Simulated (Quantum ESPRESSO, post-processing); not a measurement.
# 1T-HfSSe, 2 layers, AA stacking, stepped through the field along the normal, part 4 of 4

Wanted: a table for 1T-HfSSe, 2 layers, AA stacking against the field along the normal, and what can be fitted to it.

Quantum ESPRESSO 7.5; plane-wave DFT, PBE, GBRV ultrasoft pseudopotentials.

So far. Step 2 (Variable-cell relaxation of the reference):  The last row is no step: it is a fresh SCF in the final cell with a new plane-wave basis, -1 meV from the row before. Step 5 (Band structure, 0 V/Å): Along this path the valence top lies at Γ and the conduction bottom at M.

## Step 7: Ground state, 0.4 V/Å

m9.scf.in

```
&control
  prefix = 'm9.scf'
  outdir = './out'
  pseudo_dir = './pseudo'
  calculation = 'scf'
  tprnfor = .true.
  tefield = .true.
  dipfield = .true.
/
&system
  ibrav = 0
  nat = 6
  ntyp = 3
  ecutwfc = 40
  ecutrho = 200
  occupations = 'smearing'
  smearing = 'fd'
  degauss = 0.002
  edir = 3
  emaxpos = 0.97
  eopreg = 0.04
  eamp = 0.00777876
  nbnd = 30
/
&electrons
  conv_thr = 1e-09
  mixing_beta = 0.4
  electron_maxstep = 120
  mixing_mode = 'plain'
  startingpot = 'file'
/
ATOMIC_SPECIES
  Se  78.9710  se_pbe_v1.uspp.F.UPF
  Hf  178.4900  hf_pbe_v1.uspp.F.UPF
  S   32.0600  s_pbe_v1.4.uspp.F.UPF
CELL_PARAMETERS angstrom
  3.67319908400000 0.00000000000000 0.00000000000000
  -1.83659954200000 3.18108372000000 0.00000000000000
  0.00000000000000 0.00000000000000 26.92424315000000
ATOMIC_POSITIONS crystal
  Se  0.666666666700 0.333333333300 0.332755529400
  Hf  0.000000000000 0.000000000000 0.393443680900
  S   0.333333333300 0.666666666700 0.445374224300
  Se  0.666666666700 0.333333333300 0.554768557900
  Hf  0.000000000000 0.000000000000 0.615318601200
  S   0.333333333300 0.666666666700 0.667353731900
K_POINTS automatic
  12 12 1 0 0 0
```

Run with:

```console
> cp -r out/m0.scf.save out/m9.scf.save
> OMP_NUM_THREADS=1 mpirun -n 4 pw.x -nk 4 -in m9.scf.in > m9.scf.out
```

The log of the run:

```text
[banner, memory and clock lines left out]
Program PWSCF v.7.5 starts
[...]
number of electrons       =        48.00
     number of Kohn-Sham states=           30
     kinetic-energy cutoff     =      40.0000  Ry
     charge density cutoff     =     200.0000  Ry
[...]
number of k points=    74  Fermi-Dirac smearing, width (Ry)=  0.0020
[...]
Dense  grid:   101533 G-vectors     FFT dimensions: (  32,  32, 240)
[...]
The initial density is read from file :
[...]
negative rho (up, down):  2.272E-01 0.000E+00
[...]
Starting wfcs are   42 randomized atomic wfcs
[...]
negative rho (up, down):  2.266E-01 0.000E+00
[...]
estimated scf accuracy    <       2.20690866 Ry
[...]
negative rho (up, down):  2.261E-01 0.000E+00
[...]
estimated scf accuracy    <     806.41256209 Ry
[...]
negative rho (up, down):  2.261E-01 0.000E+00
[...]
estimated scf accuracy    <       0.46990230 Ry
[...]
negative rho (up, down):  2.263E-01 0.000E+00
[...]
estimated scf accuracy    <       0.04018239 Ry
[...]
negative rho (up, down):  2.265E-01 0.000E+00
[...]
estimated scf accuracy    <       0.02078654 Ry
[...]
negative rho (up, down):  2.267E-01 0.000E+00
[...]
estimated scf accuracy    <       0.01688251 Ry
[...]
negative rho (up, down):  2.267E-01 0.000E+00
[...]
estimated scf accuracy    <       0.01556022 Ry
[...]
negative rho (up, down):  2.268E-01 0.000E+00
[...]
estimated scf accuracy    <       0.01175141 Ry
[...]
negative rho (up, down):  2.269E-01 0.000E+00
[...]
estimated scf accuracy    <       0.00928932 Ry
[...]
negative rho (up, down):  2.270E-01 0.000E+00
[...]
estimated scf accuracy    <       0.00540558 Ry
[...]
negative rho (up, down):  2.272E-01 0.000E+00
[...]
estimated scf accuracy    <       0.00192876 Ry
[...]
negative rho (up, down):  2.274E-01 0.000E+00
[...]
estimated scf accuracy    <       0.00038614 Ry
[...]
negative rho (up, down):  2.275E-01 0.000E+00
[...]
estimated scf accuracy    <       0.00010016 Ry
[...]
negative rho (up, down):  2.273E-01 0.000E+00
[...]
estimated scf accuracy    <       0.00002544 Ry
[...]
negative rho (up, down):  2.273E-01 0.000E+00
[...]
estimated scf accuracy    <       0.00000464 Ry
[...]
negative rho (up, down):  2.272E-01 0.000E+00
[...]
estimated scf accuracy    <       0.00000679 Ry
[...]
negative rho (up, down):  2.272E-01 0.000E+00
[...]
estimated scf accuracy    <       0.00000196 Ry
[...]
negative rho (up, down):  2.272E-01 0.000E+00
[...]
estimated scf accuracy    <       0.00000050 Ry
[...]
negative rho (up, down):  2.272E-01 0.000E+00
[...]
estimated scf accuracy    <          8.5E-09 Ry
[...]
negative rho (up, down):  2.272E-01 0.000E+00
[...]
estimated scf accuracy    <       0.00000002 Ry
[...]
negative rho (up, down):  2.272E-01 0.000E+00
[...]
estimated scf accuracy    <          1.5E-09 Ry
[...]
negative rho (up, down):  2.272E-01 0.000E+00
[...]
Computed dipole along edir(3) :
        Dipole                0.4880 Ry au,          1.2405 Debye
        Dipole field          0.0029 Ry au,
        E field amplitude [Ha a.u.]:  7.7788E-03
        Potential amp.        0.4777 Ry
        Total length         48.8443 bohr
[...]
the Fermi energy is     0.6639 ev
!    total energy              =    -453.97708477 Ry
     estimated scf accuracy    <          1.0E-10 Ry
     smearing contrib. (-TS)   =      -0.00000084 Ry
     internal energy E=F+TS    =    -453.97708393 Ry
[...]
one-electron contribution =   -2112.73711967 Ry
     hartree contribution      =    1059.23041049 Ry
     xc contribution           =    -227.85845797 Ry
     ewald contribution        =     827.39426601 Ry
     electric field correction =      -0.00618280 Ry
     convergence has been achieved in  22 iterations
     negative rho (up, down):  2.272E-01 0.000E+00
[...]
Total force =     0.010689     Total SCF correction =     0.000041
[...]
```

It took 5.2 min on 4 MPI ranks of Arm Neoverse V1, shared host; peak memory 1.2 GiB.

Numbers from this step:

```
free energy                          : -6176.6729 eV
Fermi energy                         : 0.6639 eV
dipole along the normal              : 0.2583 e·Å
valence top, on the run's zero       : 0.4721 eV
conduction bottom, on the run's zero : 0.8760 eV
gap by band count                    : 0.4039 eV
```

## Step 8: SCF with pw.x, -0.4 V/Å

m10.scf.in is the input of step 7 with these lines changed:

```diff
@@ -1,3 +1,3 @@
 &control
-  prefix = 'm9.scf'
+  prefix = 'm10.scf'
   outdir = './out'
@@ -21,3 +21,3 @@
   eopreg = 0.04
-  eamp = 0.00777876
+  eamp = -0.00777876
   nbnd = 30
```

Run with:

```console
> cp -r out/m0.scf.save out/m10.scf.save
> OMP_NUM_THREADS=1 mpirun -n 4 pw.x -nk 4 -in m10.scf.in > m10.scf.out
```

The log of the run:

```text
[banner, memory and clock lines left out]
Program PWSCF v.7.5 starts
[...]
number of electrons       =        48.00
     number of Kohn-Sham states=           30
     kinetic-energy cutoff     =      40.0000  Ry
     charge density cutoff     =     200.0000  Ry
[...]
number of k points=    74  Fermi-Dirac smearing, width (Ry)=  0.0020
[...]
Dense  grid:   101533 G-vectors     FFT dimensions: (  32,  32, 240)
[...]
The initial density is read from file :
[...]
negative rho (up, down):  2.272E-01 0.000E+00
[...]
Starting wfcs are   42 randomized atomic wfcs
[...]
negative rho (up, down):  2.261E-01 0.000E+00
[...]
estimated scf accuracy    <       5.44720141 Ry
[...]
negative rho (up, down):  2.242E-01 0.000E+00
[...]
estimated scf accuracy    <    2226.74474569 Ry
[...]
negative rho (up, down):  2.245E-01 0.000E+00
[...]
estimated scf accuracy    <      43.19420505 Ry
[...]
negative rho (up, down):  2.251E-01 0.000E+00
[...]
estimated scf accuracy    <       0.22261921 Ry
[...]
negative rho (up, down):  2.252E-01 0.000E+00
[...]
estimated scf accuracy    <       0.06576532 Ry
[...]
negative rho (up, down):  2.257E-01 0.000E+00
[...]
estimated scf accuracy    <       0.03967621 Ry
[...]
negative rho (up, down):  2.261E-01 0.000E+00
[...]
estimated scf accuracy    <       0.01430246 Ry
[...]
negative rho (up, down):  2.265E-01 0.000E+00
[...]
estimated scf accuracy    <       0.00914703 Ry
[...]
negative rho (up, down):  2.265E-01 0.000E+00
[...]
estimated scf accuracy    <       0.00729755 Ry
[...]
negative rho (up, down):  2.269E-01 0.000E+00
[...]
estimated scf accuracy    <       0.00615562 Ry
[...]
negative rho (up, down):  2.273E-01 0.000E+00
[...]
estimated scf accuracy    <       0.00242047 Ry
[...]
negative rho (up, down):  2.271E-01 0.000E+00
[...]
estimated scf accuracy    <       0.00090963 Ry
[...]
negative rho (up, down):  2.271E-01 0.000E+00
[...]
estimated scf accuracy    <       0.00024795 Ry
[...]
negative rho (up, down):  2.271E-01 0.000E+00
[...]
estimated scf accuracy    <       0.00007612 Ry
[...]
negative rho (up, down):  2.272E-01 0.000E+00
[...]
estimated scf accuracy    <       0.00005519 Ry
[...]
negative rho (up, down):  2.272E-01 0.000E+00
[...]
estimated scf accuracy    <       0.00001585 Ry
[...]
negative rho (up, down):  2.272E-01 0.000E+00
[...]
estimated scf accuracy    <       0.00000707 Ry
[...]
negative rho (up, down):  2.272E-01 0.000E+00
[...]
estimated scf accuracy    <       0.00000081 Ry
[...]
negative rho (up, down):  2.272E-01 0.000E+00
[...]
estimated scf accuracy    <       0.00000003 Ry
[...]
negative rho (up, down):  2.272E-01 0.000E+00
[...]
estimated scf accuracy    <          6.8E-09 Ry
[...]
negative rho (up, down):  2.272E-01 0.000E+00
[...]
estimated scf accuracy    <          2.2E-09 Ry
[...]
negative rho (up, down):  2.272E-01 0.000E+00
[...]
Computed dipole along edir(3) :
        Dipole               -0.4878 Ry au,         -1.2398 Debye
        Dipole field         -0.0029 Ry au,
        E field amplitude [Ha a.u.]: -7.7788E-03
        Potential amp.       -0.4778 Ry
        Total length         48.8443 bohr
[...]
the Fermi energy is     0.5729 ev
!    total energy              =    -453.97708686 Ry
     estimated scf accuracy    <          3.3E-10 Ry
     smearing contrib. (-TS)   =      -0.00000196 Ry
     internal energy E=F+TS    =    -453.97708490 Ry
[...]
one-electron contribution =   -2112.94981199 Ry
     hartree contribution      =    1059.44412413 Ry
     xc contribution           =    -227.85948260 Ry
     ewald contribution        =     827.39426601 Ry
     electric field correction =      -0.00618045 Ry
     convergence has been achieved in  22 iterations
     negative rho (up, down):  2.272E-01 0.000E+00
[...]
Total force =     0.011262     Total SCF correction =     0.000060
[...]
```

Run time: 5.4 min. Hardware: 4 MPI ranks; peak memory 1.3 GiB.

Read from the output:

| Quantity | Value |
| --- | --- |
| Fermi energy | 0.5729 eV |
| dipole along the normal | -0.2581 e·Å |
| valence top, on the run's zero | 0.4077 eV |
| conduction bottom, on the run's zero | 0.7576 eV |
| gap by band count | 0.3500 eV |

## Step 9: The series side by side

The series in one table, energies over the lowest:

| the field along the normal | dipole (e Å) | gap along the path (eV) | upper vacuum line at the top atoms, over the zero (eV) | lower vacuum line at the bottom atoms, over the zero (eV) | energy (eV) |
| --- | --- | --- | --- | --- | --- |
| -0.4 V/Å | -0.2581 | 0.35 | 5.741 | 5.348 | 0.0000 |
| -0.3 V/Å | -0.1935 | 0.4489 | 5.744 | 5.45 | 0.0226 |
| -0.2 V/Å | -0.1289 | 0.5459 | 5.747 | 5.552 | 0.0387 |
| -0.1 V/Å | -0.06454 | 0.6377 | 5.75 | 5.651 | 0.0484 |
| -0.05 V/Å | -0.0324 | 0.6745 | 5.748 | 5.697 | 0.0508 |
| 0 V/Å | -4.164e-05 | 0.6928 | 5.738 | 5.737 | 0.0516 |
| 0.05 V/Å | 0.03221 | 0.685 | 5.716 | 5.765 | 0.0508 |
| 0.1 V/Å | 0.06431 | 0.6563 | 5.685 | 5.78 | 0.0484 |
| 0.2 V/Å | 0.129 | 0.5787 | 5.606 | 5.801 | 0.0387 |
| 0.3 V/Å | 0.1936 | 0.492 | 5.523 | 5.818 | 0.0226 |
| 0.4 V/Å | 0.2583 | 0.4036 | 5.44 | 5.835 | 0.0000 |

## Step 10: A check by hand

4πα/A = 180.95 × 0.6446 e Å²/V / 11.685 Å² = 9.98 Å.

In linear response the energy changes by −(p₀ + p)E/2: at 0.2 V/Å, −(-0.0000 + 0.1290) × 0.2/2 = -0.0129 eV; the runs give -0.0129 eV.

## Step 11: What came out

- 4πα/A from the weak fields: 9.98 Å
- gap along the path, at -0.4 V/Å and at 0.4 V/Å: 0.35, 0.40 eV
- upper vacuum line at the top atoms, over the zero, at -0.4 V/Å and at 0.4 V/Å: 5.74, 5.44 eV
- lower vacuum line at the bottom atoms, over the zero, at -0.4 V/Å and at 0.4 V/Å: 5.35, 5.84 eV

What this shows: The series holds 11 members; 4πα/A from the weak fields: 9.98 Å (PBE, GBRV ultrasoft). The strongest fields leave the weak-field line by 0.2 % of the induced dipole. From -0.4 V/Å to 0.4 V/Å the gap along the path goes from 0.35 to 0.40 eV by way of 0.69 at 0 V/Å. From -0.4 V/Å to 0.4 V/Å the upper vacuum line at the top atoms, over the zero goes from 5.74 to 5.44 eV by way of 5.75 at -0.1 V/Å. From -0.4 V/Å to 0.4 V/Å the lower vacuum line at the bottom atoms, over the zero rises from 5.35 to 5.84 eV. Ions are held; semilocal gaps are too small; in strong fields empty levels can belong to the vacuum; one stacking.

[Logs are printed without paths, hosts, clocks, repeated set-up lines and the standing remarks that a program may print on its own settings, such as how far it seeks lower states.]

[Hosts, paths, dates, database ids (printed as entryN), source tags and the programs' standing remarks are cut or masked in the printed files.]

[Maps of the electrostatic potential energy from the unnamed code leave out the sawtooth potential of an applied field or a dipole correction, so their vacuum need not be flat; planar profiles and work functions include it.]
